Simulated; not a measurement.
# Simulated STM of 1T-VSeTe, 2 layers, AA, part 2 of 3

Wanted: filled- and empty-state images of 1T-VSeTe, 2 layers, AA.

Plane-wave DFT, LDA, built-in PAW (the session's first sound run).

So far. Step 2 (Relaxation): The lattice constant a goes from 3.465 to 3.378 Å.

## 3. Images and spectra

This step: plane-wave DFT, LDA, built-in PAW; Tersoff-Hamann images.

In the Tersoff-Hamann model the current follows the density of the states between the Fermi level and the bias, at the tip's place. That density is a faint tail, so the mesh is dense, empty bands are added and converged tightly, and narrow windows give the spectrum.

The cell differs from the one that the last finished run ended in (c 51.764 → 26.456 Å).

input.yaml

```yaml
crystal:
  lattice:
    - [3.3783085069, 0.0, 0.0]
    - [-1.6891542535, 2.9257009888, 0.0]
    - [0.0, 0.0, 26.4556727428]
  atoms:
    - { symbol: Te, position: [0.6666666667, 0.3333333333, 0.3212921509] }
    - { symbol: V, position: [0.0, 0.0, 0.3893843518], spin: -0.08 }
    - { symbol: Se, position: [0.3333333333, 0.6666666667, 0.4439671746] }
    - { symbol: Te, position: [0.6666666667, 0.3333333333, 0.5555759592], spin: -0.01 }
    - { symbol: V, position: [0.0, 0.0, 0.6231204306], spin: 0.37 }
    - { symbol: Se, position: [0.3333333333, 0.6666666667, 0.6787078491] }
magnetization:
  spin_polarized: true
kpoints:
  mp_grid: { grid: [24, 24, 1] }
hamiltonian:
  xc: lda
scf:
  occupations: { method: fermi_dirac, width: 0.05 }
  convergence: { dr2_threshold: 1.0e-09 }
  n_extra_bands: 13
efield:
  axis: 3
  dipole_correction: true
  ramp_position: 0.97
  ramp_width: 0.06
output:
  band_densities:
    - { e_range: [-1.0, 0] }
    - { e_range: [-1.5, 0] }
    - { e_range: [-2.5, 0] }
    - { e_range: [0, 1.0] }
    - { e_range: [0, 1.5] }
    - { e_range: [0, 2.5] }
    - { e_range: [-3.0, -2.8] }
    - { e_range: [-2.8, -2.6] }
    - { e_range: [-2.6, -2.4] }
    - { e_range: [-2.4, -2.2] }
    - { e_range: [-2.2, -2.0] }
    - { e_range: [-2.0, -1.8] }
    - { e_range: [-1.8, -1.6] }
    - { e_range: [-1.6, -1.4] }
    - { e_range: [-1.4, -1.2] }
    - { e_range: [-1.2, -1.0] }
    - { e_range: [-1.0, -0.8] }
    - { e_range: [-0.8, -0.6] }
    - { e_range: [-0.6, -0.4] }
    - { e_range: [-0.4, -0.2] }
    - { e_range: [-0.2, 0.0] }
    - { e_range: [0.0, 0.2] }
    - { e_range: [0.2, 0.4] }
    - { e_range: [0.4, 0.6] }
    - { e_range: [0.6, 0.8] }
    - { e_range: [0.8, 1.0] }
    - { e_range: [1.0, 1.2] }
    - { e_range: [1.2, 1.4] }
    - { e_range: [1.4, 1.6] }
    - { e_range: [1.6, 1.8] }
    - { e_range: [1.8, 2.0] }
    - { e_range: [2.0, 2.2] }
    - { e_range: [2.2, 2.4] }
    - { e_range: [2.4, 2.6] }
    - { e_range: [2.6, 2.8] }
    - { e_range: [2.8, 3.0] }
  band_residual_tolerance: 0.0001
  dos: { projected: true, e_range: [-5, 4] }
  write_potential: true
  write_density: true
  volumetric_format: npy
```

Run with:

```
$ dft run input.yaml --threads 4 --pin off --max-ram 6144MiB --backend cpu --events-out ev --progress --plain --runs-dir out
```

Numbers of over 12 decimals in the logs are rounded to 6 here.

The log of the run:

```text
[...]
Crystal: 6 atoms, lattice volume = 261.486 Å³
Basis set: ecut = 420 eV, 5165 PW (Γ)
Bands: 58, of which v1, the nominal top of the filled ones, is band 45 counted from 1 (44 counted from 0)
Symmetry: 6 space group operations
k-points: 61 of 576 (time reversal used)
[...]
Starting moments: Σ|m| = 0.46 μB on 3 of 6 sites
[...]
SCF iter   1: F=—  HF=-30145.551060 eV  |F-HF|=—  |Δ(HF+E_count)|=         —  Δρ=1.65e-2 (↑1.65e-2 ↓1.39e-2)  dr2=4.48e0  dr2_m=4.06e-2  M=0.090 μB ∫|m|=0.182 μB  β_m=0.44  ethr=3.10e-3  p=-0.000 e·Å  D=-1.04e-7 V/Å  ΔV_dip=0.00 eV  dr2_dipole=5.97e-1  V_vac-E_F(+/−)=6.20/6.20 eV  ⟨swp⟩=9.9  Hψ=32371  notcnv=0  defer=72
[...]
efield: sawtooth ramp at fractional position 0.9700 (set: `efield.ramp_position`, or a place that a band, a saddle search or an elastic batch's reference lends), width 0.0600; the density the first Hamiltonian is built on has a dipole p = -0.000 e·Å; the dipole correction subtracts the counter field D = -1.04e-7 V/Å, which shifts the + side's vacuum level by +0.00 eV against the − side's; the planar-averaged density in the ramp window peaks in size at 1.4e-5 e/Å³
[...]
SCF iter   2: F=—  HF=-30144.763224 eV  |F-HF|=—  |Δ(HF+E_count)|=   7.88e-1  Δρ=1.02e-2 (↑1.02e-2 ↓8.53e-3)  dr2=1.34e0  dr2_m=1.85e-2  M=0.074 μB ∫|m|=0.140 μB  β_m=0.43  ethr=3.10e-3  p=-0.018 e·Å  D=-1.23e-2 V/Å  ΔV_dip=0.33 eV  dr2_dipole=2.17e-1  V_vac-E_F(+/−)=5.84/5.51 eV  ⟨swp⟩=2.3  Hψ=10322  notcnv=0  defer=488
density mixer auto → msr1: a metal under ldos (density of states about μ 1.20 of a free-electron gas's, 60 screened modes)
SCF iter   3: F=—  HF=-30144.729895 eV  |F-HF|=—  |Δ(HF+E_count)|=   3.33e-2  Δρ=3.66e-3 (↑3.66e-3 ↓3.36e-3)  dr2=1.55e-1  dr2_m=1.36e-3  M=0.073 μB ∫|m|=0.112 μB  β_m=0.54  ethr=1.49e-3  p=-0.033 e·Å  D=-2.30e-2 V/Å  ΔV_dip=0.61 eV  dr2_dipole=2.28e-2  V_vac-E_F(+/−)=5.44/4.83 eV  ⟨swp⟩=2.8  Hψ=9893  notcnv=0  defer=488
[...]
SCF iter  32: F=-30144.767536 eV  HF=-30144.767536 eV  |F-HF|=3.64e-11  |Δ(HF+E_count)|=   4.54e-9  Δρ=1.75e-8 (↑1.75e-8 ↓1.75e-8)  dr2=2.19e-11  dr2_m=1.21e-14  M=0.362 μB ∫|m|=0.506 μB  ethr=1.00e-12  p=-0.033 e·Å  D=-2.26e-2 V/Å  ΔV_dip=0.60 eV  dr2_dipole=6.65e-12  V_vac-E_F(+/−)=5.29/4.69 eV  ⟨swp⟩=3.4  Hψ=17374  notcnv=0
SCF 1 converged in 32 iterations: F = -30144.767536 eV  dr2 = 2.19e-11
[...]
at 1 of the mixer's solves, the last at iteration 6, it left a direction of its history that read negative out of its fit and stepped the other way along it
[...]
NSCF: frozen V_eff on 57 k-points
efield: sawtooth ramp at fractional position 0.9700 (kept from the solve that this one continues, or follows in the run), width 0.0600; the density the first Hamiltonian is built on has a dipole p = -0.033 e·Å; the dipole correction subtracts the counter field D = -2.26e-2 V/Å, which shifts the + side's vacuum level by +0.60 eV against the − side's; the planar-averaged density in the ramp window peaks in size at 1.4e-5 e/Å³
SCF converged after 32 iterations
Magnetization: 0.3617 μB (45.1808 up, 44.8192 down)
Absolute magnetization: 0.5073 μB (∫|ρ↑−ρ↓|, with the PAW one-centre terms)
[...]
Per-site moments (μB) at R_I (Å): [(0.00152828, 1.095221), (-0.032583, 1.001070), (-0.000414256, 1.001070), (-0.013938, 1.091174), (0.341015, 1.007632), (0.00173034, 1.007632)]
Free energy (F): -30144.767536 eV
[...]
Internal energy: -30144.722514 eV  (E = F + TS)
E sigma→0 (E₀):  -30144.745025 eV
Entropy (-TS):   -0.045021 eV (-7.504 meV/atom)
Fermi energy:    3.149058 eV
Dipole field:    D = -0.022641 V/Å  (p = -0.032717 e·Å, saw-weighted, corrected)
Work function:   Φ+ = 5.2857 eV   Φ− = 4.6867 eV
Levels:          The Fermi level and band energies are counted from a zero that moves with the ramp; work functions are not
[...]
--- Band table (eV; the first three rows and the last of 122) ---
  k-point 0 ↑: bands = [... 41 lower, 2.9149, 3.0477, 3.0477, 3.0551, 3.7076, 4.5734, 4.5734, 4.7303, ... 9 higher]
  k-point 1 ↑: bands = [... 41 lower, 2.8806, 2.9883, 3.0097, 3.0479, 3.6272, 4.5549, 4.5856, 4.6457, ... 9 higher]
  k-point 2 ↑: bands = [... 41 lower, 2.7667, 2.7880, 2.9095, 3.0302, 3.4589, 4.3974, 4.5757, 4.6082, ... 9 higher]
  k-point 60 ↓: bands = [... 41 lower, 0.5659, 0.6708, 0.7322, 3.6684, 3.8387, 3.8727, 4.0609, 4.0621, ... 9 higher]
--- Band densities, each state counted as filled ---
  window                                       electrons  max residual (eV)  cut levels
  e_range: [-1, 0]                   1.914931 + 1.628472             2.3e-6           0
  e_range: [-1.5, 0]                 2.800347 + 2.409722             2.5e-6           0
  e_range: [-2.5, 0]                 5.770833 + 5.487847             3.6e-6           0
  e_range: [0, 1]                    3.043403 + 2.569444             4.8e-5           0
  e_range: [0, 1.5]                  4.651042 + 4.989583             4.8e-5           0
  e_range: [0, 2.5]                  6.310764 + 6.555556             4.5e-5           0
  e_range: [-3, -2.8]                0.515625 + 0.421875             3.6e-6           0
  e_range: [-2.8, -2.6]              0.638889 + 0.562500             3.6e-6           0
  e_range: [-2.6, -2.4]              0.835069 + 0.750000             3.7e-6           0
  e_range: [-2.4, -2.2]              0.861111 + 0.883681             3.6e-6           0
  e_range: [-2.2, -2]                0.625000 + 0.795139             3.4e-6           0
  e_range: [-2, -1.8]                0.630208 + 0.630208             2.6e-6           0
  e_range: [-1.8, -1.6]              0.291667 + 0.281250             2.3e-6           0
  e_range: [-1.6, -1.4]              0.314236 + 0.324653             2.3e-6           0
  e_range: [-1.4, -1.2]              0.312500 + 0.322917             2.5e-6           0
  e_range: [-1.2, -1]                0.375000 + 0.281250             2.1e-6           0
  e_range: [-1, -0.8]                0.218750 + 0.260417             2.0e-6           0
  e_range: [-0.8, -0.6]              0.286458 + 0.270833             2.1e-6           0
  e_range: [-0.6, -0.4]              0.286458 + 0.270833             2.0e-6           0
  e_range: [-0.4, -0.2]              0.472222 + 0.375000             2.1e-6           0
  e_range: [-0.2, 0]                 0.651042 + 0.451389             2.3e-6           0
  e_range: [0, 0.2]                  0.406250 + 0.619792             7.0e-6           0
  e_range: [0.2, 0.4]                0.281250 + 0.395833             7.5e-6           0
  e_range: [0.4, 0.6]                0.282986 + 0.149306             8.5e-6           0
  e_range: [0.6, 0.8]                0.751736 + 0.513889             4.8e-5           0
  e_range: [0.8, 1]                  1.321181 + 0.890625             4.8e-5           0
  e_range: [1, 1.2]                  1.010417 + 1.161458             4.5e-5           0
  e_range: [1.2, 1.4]                0.333333 + 0.953125             4.4e-5           0
  e_range: [1.4, 1.6]                0.371528 + 0.434028             1.9e-5           0
  e_range: [1.6, 1.8]                0.145833 + 0.104167             3.9e-5           0
  e_range: [1.8, 2]                  0.347222 + 0.333333             4.2e-5           0
  e_range: [2, 2.2]                  0.489583 + 0.482639             3.9e-5           0
  e_range: [2.2, 2.4]                0.340278 + 0.385417             4.1e-5           0
  e_range: [2.4, 2.6]                0.484375 + 0.418403             1.6e-5           0
  e_range: [2.6, 2.8]                0.500000 + 0.500000             2.4e-6           0
  e_range: [2.8, 3]                  0.526042 + 0.578125             2.0e-6           0
```

Run time: 2.9 min. Hardware: 4 threads of Arm Neoverse V2, shared host; peak memory 2 GiB; 11 min of CPU time.

In the SCF lines HF is the Harris–Foulkes energy and dr2 the Hartree energy of the density residual, in eV; the loop may stop once dr2 is under the threshold and the program's other checks hold. Hψ counts applications of the Hamiltonian.

Numbers from this step:

| Quantity | Value |
| --- | --- |
| energy at zero smearing | -30144.7450 eV |
| total moment | 0.3617 μB |
| site moments | 0.001528, -0.03258, -4.14e-4, -0.01394, 0.3410, 0.001730 μB |
| work function, upper face | 5.286 eV |
| work function, lower face | 4.687 eV |
| dipole along the normal | -0.03272 e·Å |
| decay constant at -1 V | 1.246 Å⁻¹ |
| decay constant at -1.5 V | 1.276 Å⁻¹ |
| decay constant at -2.5 V | 1.328 Å⁻¹ |
| decay constant at +1 V | 1.204 Å⁻¹ |
| decay constant at +1.5 V | 1.131 Å⁻¹ |
| decay constant at +2.5 V | 1.090 Å⁻¹ |
| step between the vacuum levels | 0.5990 eV |

Tip height over the top atom over a1 and a2. Constant current at the density 2.962e-05 e/Å^3, sample bias +1 V, tip polarisation 0.4 along the up spin.

Values in Å, 12 rows by 16 columns, each cell a mean:
```
3.40 3.41 3.44 3.47 3.50 3.52 3.54 3.55 3.54 3.53 3.51 3.49 3.46 3.43 3.41 3.40
3.43 3.45 3.48 3.51 3.54 3.56 3.57 3.57 3.56 3.55 3.52 3.49 3.46 3.43 3.41 3.41
3.46 3.49 3.52 3.55 3.57 3.58 3.59 3.58 3.57 3.55 3.52 3.49 3.46 3.44 3.43 3.44
3.50 3.52 3.55 3.57 3.59 3.59 3.59 3.58 3.56 3.54 3.51 3.49 3.47 3.45 3.46 3.47
3.52 3.54 3.57 3.58 3.59 3.59 3.59 3.57 3.55 3.53 3.50 3.48 3.47 3.47 3.48 3.50
3.53 3.55 3.57 3.57 3.58 3.57 3.56 3.55 3.53 3.51 3.49 3.48 3.48 3.48 3.49 3.51
3.53 3.54 3.55 3.55 3.55 3.55 3.53 3.52 3.51 3.49 3.48 3.48 3.48 3.48 3.50 3.51
3.51 3.51 3.52 3.52 3.51 3.51 3.50 3.49 3.49 3.48 3.48 3.48 3.48 3.48 3.49 3.50
3.48 3.48 3.48 3.48 3.48 3.48 3.48 3.48 3.48 3.48 3.48 3.48 3.48 3.48 3.48 3.48
3.44 3.44 3.44 3.44 3.45 3.46 3.47 3.47 3.48 3.48 3.48 3.48 3.47 3.46 3.45 3.45
3.41 3.40 3.41 3.42 3.44 3.46 3.48 3.49 3.50 3.50 3.49 3.48 3.47 3.45 3.43 3.42
3.39 3.40 3.41 3.44 3.46 3.49 3.51 3.52 3.52 3.52 3.50 3.49 3.46 3.44 3.41 3.40
```
Columns: a1 from 0 to 0.958; rows upwards: a2 from 0 to 0.958.

Tip height over the top atom over a1 and a2. Constant current at the density 1.604e-04 e/Å^3, sample bias +2.5 V.

Ten even steps from '0' (3.447 Å) to '9' (3.535 Å):
```
001123456778877654321100
011234567788877654321100
112345678888887654321111
223456788999887654322111
334567889999887654332222
445678899999887654433333
556788999999887655443344
667889999999887665544455
677899999999877665555556
778899999998877666555666
788899999988877666666667
788888888888777666666677
777888888777777666666777
777777777777777766677777
666666666666667777776666
655555556666666777666666
544444455566666776666655
433333445556666766665554
322223344556667766655443
211122334556667666554332
111112334566677666543321
000112345566777665543211
000112345667777665432110
000123456677777665432100
```
Columns: a1 from 0 to 0.958; rows upwards: a2 from 0 to 0.958.

Tip height over the top atom over a1 and a2. Constant current at the density 1.580e-04 e/Å^3, sample bias +2.5 V, tip polarisation 0.4 along the up spin.

Values in Å, 12 rows by 16 columns, each cell a mean:
```
3.455 3.460 3.472 3.483 3.497 3.506 3.515 3.518 3.517 3.512 3.503 3.493 3.479 3.468 3.458 3.454
3.466 3.474 3.487 3.498 3.510 3.518 3.522 3.523 3.520 3.513 3.502 3.492 3.478 3.469 3.462 3.462
3.483 3.491 3.503 3.512 3.522 3.526 3.528 3.527 3.521 3.513 3.502 3.493 3.482 3.476 3.473 3.475
3.499 3.506 3.516 3.522 3.528 3.531 3.530 3.527 3.520 3.513 3.504 3.496 3.489 3.486 3.486 3.490
3.510 3.516 3.522 3.526 3.530 3.530 3.528 3.524 3.518 3.513 3.505 3.501 3.497 3.496 3.499 3.503
3.515 3.519 3.522 3.524 3.524 3.524 3.522 3.519 3.515 3.511 3.507 3.505 3.504 3.505 3.507 3.511
3.513 3.513 3.514 3.514 3.514 3.514 3.513 3.513 3.511 3.510 3.509 3.508 3.508 3.509 3.510 3.511
3.503 3.502 3.501 3.501 3.502 3.503 3.504 3.506 3.508 3.509 3.509 3.509 3.509 3.508 3.506 3.505
3.488 3.486 3.485 3.485 3.489 3.492 3.498 3.502 3.506 3.509 3.509 3.509 3.506 3.502 3.497 3.493
3.471 3.469 3.470 3.473 3.480 3.487 3.496 3.501 3.507 3.509 3.509 3.505 3.499 3.493 3.484 3.478
3.458 3.457 3.461 3.468 3.479 3.488 3.498 3.505 3.510 3.510 3.507 3.501 3.491 3.482 3.471 3.464
3.452 3.454 3.462 3.472 3.485 3.495 3.506 3.511 3.513 3.512 3.505 3.496 3.484 3.473 3.461 3.455
```
Columns: a1 from 0 to 0.958; rows upwards: a2 from 0 to 0.958.

Tip height over the top atom over a1 and a2. Constant current at the density 4.878e-05 e/Å^3, sample bias -2.5 V, tip polarisation 0.4 along the up spin.

Ten even steps from '0' (3.35 Å) to '9' (3.63 Å):
```
001123456677776654321100
011234567777777654321100
112345677888877654321100
223456788898887654322111
234567889999887654322112
345678899999887654322222
456788999999887654322223
567789999999877654332334
567889999998876544333344
677899999998776543333345
677889999887765443333445
677888888877654433333445
677788887776554333333455
667777777665443332333445
566666666554433222233445
555555555444333222333444
444444444433332222333344
333333333333333233333333
222222223333333333333322
211122222333333333332222
111111223334444443332211
000011223444454444322110
000012234455555544322100
000122345566666554322100
```
Columns: a1 from 0 to 0.958; rows upwards: a2 from 0 to 0.958.

Density over a1 and a2. Constant height 3.5 Å over the top atom, sample bias -1 V.

Ten even steps from '0' (1.68 × 1e-5 e/Å³) to '9' (3.13 × 1e-5 e/Å³):
```
000112344556655443211000
001123455667665543211000
011234567777776543211000
112345677888776543211000
123456788998876543211111
234567899999876543221112
345678999999876543221122
445778999998775443222223
456789999998765433222233
556789999987655433222334
567788998877654332222334
566778887766544332223344
556777777655443322223344
555666665554433322233344
445555554443333222233334
444444444333322222223333
333333333332222222222333
222222222222222222222222
111111222222223322222222
111111112222333332222111
000001112233333333221110
000001122333444333221100
000001223344444433221000
000011234455555443211000
```
Columns: a1 from 0 to 0.958; rows upwards: a2 from 0 to 0.958.

Table of local density of states 4 A over the top atom by energy, zero at the Fermi level; values in e/(Å³ eV):

| energy (eV) | mean over the cell | over Se (atom 6) | over V (atom 5) |
| --- | --- | --- | --- |
| -2.90 | 9.3e-7 | 1.5e-6 | 7.7e-7 |
| -2.70 | 1.6e-6 | 2.9e-6 | 9.8e-7 |
| -2.50 | 2.3e-6 | 4.9e-6 | 1.1e-6 |
| -2.30 | 1.4e-6 | 2.7e-6 | 7.7e-7 |
| -2.10 | 2.3e-6 | 3.7e-6 | 1.4e-6 |
| -1.90 | 3.8e-6 | 6.3e-6 | 2.2e-6 |
| -1.70 | 1.8e-6 | 2.9e-6 | 1.1e-6 |
| -1.50 | 3.3e-6 | 4.7e-6 | 2.5e-6 |
| -1.30 | 9.0e-6 | 1.1e-5 | 8.1e-6 |
| -1.10 | 2.8e-6 | 3.8e-6 | 2.2e-6 |
| -0.90 | 1.1e-6 | 1.7e-6 | 5.8e-7 |
| -0.70 | 7.7e-7 | 1.1e-6 | 4.8e-7 |
| -0.50 | 2.4e-6 | 3.3e-6 | 1.5e-6 |
| -0.30 | 6.3e-6 | 8.1e-6 | 4.7e-6 |
| -0.10 | 2.2e-5 | 2.6e-5 | 2.0e-5 |
| 0.10 | 2.0e-5 | 2.3e-5 | 1.8e-5 |
| 0.30 | 2.9e-6 | 3.9e-6 | 2.0e-6 |
| 0.50 | 1.7e-6 | 2.5e-6 | 9.9e-7 |
| 0.70 | 7.2e-6 | 9.0e-6 | 5.8e-6 |
| 0.90 | 1.7e-5 | 1.9e-5 | 1.5e-5 |
| 1.10 | 3.5e-5 | 3.7e-5 | 3.3e-5 |
| 1.30 | 3.6e-5 | 3.7e-5 | 3.5e-5 |
| 1.50 | 1.7e-5 | 1.7e-5 | 1.7e-5 |
| 1.70 | 4.3e-6 | 3.9e-6 | 3.3e-6 |
| 1.90 | 1.7e-5 | 1.6e-5 | 1.4e-5 |
| 2.10 | 5.1e-5 | 5.1e-5 | 4.8e-5 |
| 2.30 | 3.3e-5 | 3.4e-5 | 3.2e-5 |
| 2.50 | 6.3e-5 | 6.2e-5 | 6.3e-5 |
| 2.70 | 5.4e-5 | 5.5e-5 | 5.5e-5 |
| 2.90 | 4.5e-5 | 4.7e-5 | 4.6e-5 |

Table of spin polarisation of the vacuum states at 4 A by energy, zero at the Fermi level:

| energy (eV) | mean over the cell | over Se (atom 6) | over V (atom 5) |
| --- | --- | --- | --- |
| -2.90 | -0.0539 | -0.0141 | -0.0740 |
| -2.70 | 0.0433 | 0.117 | -0.0683 |
| -2.50 | -0.105 | -0.105 | -0.102 |
| -2.30 | -0.0564 | -0.0827 | -0.0418 |
| -2.10 | -0.00797 | -0.0261 | -0.00384 |
| -1.90 | 0.0249 | 0.0198 | 0.0386 |
| -1.70 | 0.00385 | -0.0145 | 0.0433 |
| -1.50 | -0.0123 | -0.00600 | -0.0272 |
| -1.30 | -0.100 | -0.104 | -0.0987 |
| -1.10 | 0.229 | 0.265 | 0.169 |
| -0.90 | -0.160 | -0.140 | -0.244 |
| -0.70 | 0.260 | 0.226 | 0.380 |
| -0.50 | 0.469 | 0.444 | 0.508 |
| -0.30 | 0.567 | 0.513 | 0.678 |
| -0.10 | 0.611 | 0.590 | 0.636 |
| 0.10 | -0.922 | -0.901 | -0.946 |
| 0.30 | -0.789 | -0.752 | -0.900 |
| 0.50 | 0.592 | 0.631 | 0.626 |
| 0.70 | 0.613 | 0.557 | 0.672 |
| 0.90 | 0.302 | 0.246 | 0.363 |
| 1.10 | 0.317 | 0.286 | 0.340 |
| 1.30 | -0.489 | -0.503 | -0.481 |
| 1.50 | -0.596 | -0.608 | -0.594 |
| 1.70 | 0.759 | 0.752 | 0.690 |
| 1.90 | 0.268 | 0.298 | 0.305 |
| 2.10 | 0.0493 | 0.0587 | 0.0737 |
| 2.30 | -0.0404 | -0.0414 | -0.0166 |
| 2.50 | -0.0590 | -0.0618 | -0.0575 |
| 2.70 | -0.0786 | -0.0601 | -0.0740 |
| 2.90 | -0.0462 | -0.0234 | -0.0323 |

States from 0 to 1.5 eV. The planar mean of the window's density by height over the top atom:

| height over the top atom (Å) | planar mean of the window's density (e/Å³) |
| --- | --- |
| 1.50 | 0.00572 |
| 1.75 | 0.00350 |
| 2.00 | 0.00211 |
| 2.25 | 0.00125 |
| 2.50 | 7.3e-4 |
| 2.75 | 4.3e-4 |
| 3.00 | 2.5e-4 |
| 3.25 | 1.4e-4 |
| 3.50 | 8.1e-5 |
| 3.75 | 4.6e-5 |
| 4.00 | 2.6e-5 |
| 4.25 | 1.5e-5 |
| 4.50 | 8.4e-6 |
| 4.75 | 4.8e-6 |
| 5.00 | 2.7e-6 |
| 5.25 | 1.5e-6 |
| 5.50 | 8.6e-7 |
| 5.75 | 4.9e-7 |
| 6.00 | 2.8e-7 |
| 6.25 | 1.6e-7 |
| 6.50 | 9.1e-8 |
| 6.75 | 5.2e-8 |

Projected DOS per atom over height of the atomic layer and energy from the Fermi level. Layers: Te V Se Te V Se from below.

Values in states/eV, 22 rows by 6 columns, each cell a mean:
```
0.09 0.06 0.04 0.11 0.07 0.04
0.44 0.64 0.31 0.60 0.93 0.40
0.78 1.54 0.62 0.67 1.33 0.57
0.44 1.25 0.48 0.44 1.12 0.43
0.27 1.26 0.47 0.27 1.32 0.49
0.15 0.43 0.21 0.20 0.52 0.32
0.71 2.03 0.54 0.63 2.44 0.53
0.66 4.50 0.33 0.61 3.87 0.36
0.18 1.05 0.11 0.20 1.23 0.11
0.24 1.95 0.32 0.25 1.82 0.28
0.25 1.42 0.25 0.28 1.58 0.34
0.35 0.76 0.16 0.35 0.70 0.21
0.55 0.68 0.25 0.62 0.53 0.40
0.61 0.51 0.29 0.75 0.46 0.47
1.28 0.66 0.82 1.16 0.98 1.03
1.34 1.46 1.32 1.00 1.49 1.48
0.80 0.98 1.08 0.62 0.81 1.01
0.78 0.73 1.07 0.89 0.98 1.44
0.61 0.61 1.30 0.60 0.43 0.70
0.53 0.29 0.48 0.51 0.41 0.91
0.85 0.39 0.59 0.43 0.30 0.71
0.88 0.36 1.02 0.88 0.44 1.35
```
Columns: height of the atomic layer (Å) from 8.5 to 18.0 (not evenly spaced); rows upwards: energy from the Fermi level (eV) from -4.97 to 3.92.

Site moment by atom:

| atom | site moment (μB) |
| --- | --- |
| Te1 | 0.002 |
| V2 | -0.033 |
| Se3 | 0.000 |
| Te4 | -0.014 |
| V5 | 0.341 |
| Se6 | 0.002 |

Spin density in the ca plane at fractional y = 0.000, with atoms of V within 0.2 Å of it.

Ten even steps from '0' (-0.04 e/Å³) to '9' (0.37 e/Å³), each cell a mean:
```
00000000000000000000000000000000000000113773
00000000000000000000000000000000000000111221
00000000000000000000000000000000000000011111
00000000000000000000000000000000000000000110
00000000000000000000000000000000000000000000
00000000000000000000000000000000000000001111
00000000000000000000000000000000000000011111
00000000000000000000000000000000000000112442
00000000000000000000000000000000000000125995
```
Columns run along c (16.0 Å, from fractional 0.05 to 0.66 of the cell), rows up along a (3.4 Å). Atoms in or near the plane, at fractional coordinates: V at (0.39, 0.00), V at (0.62, 0.00).

[end of part 2 of 3]

[Logs are printed without paths, hosts, clocks, repeated set-up lines and the standing remarks that a program may print on its own settings, such as how far it seeks lower states.]

[Hosts, paths, dates, database ids (printed as entryN), source tags and the programs' standing remarks are cut or masked in the printed files.]
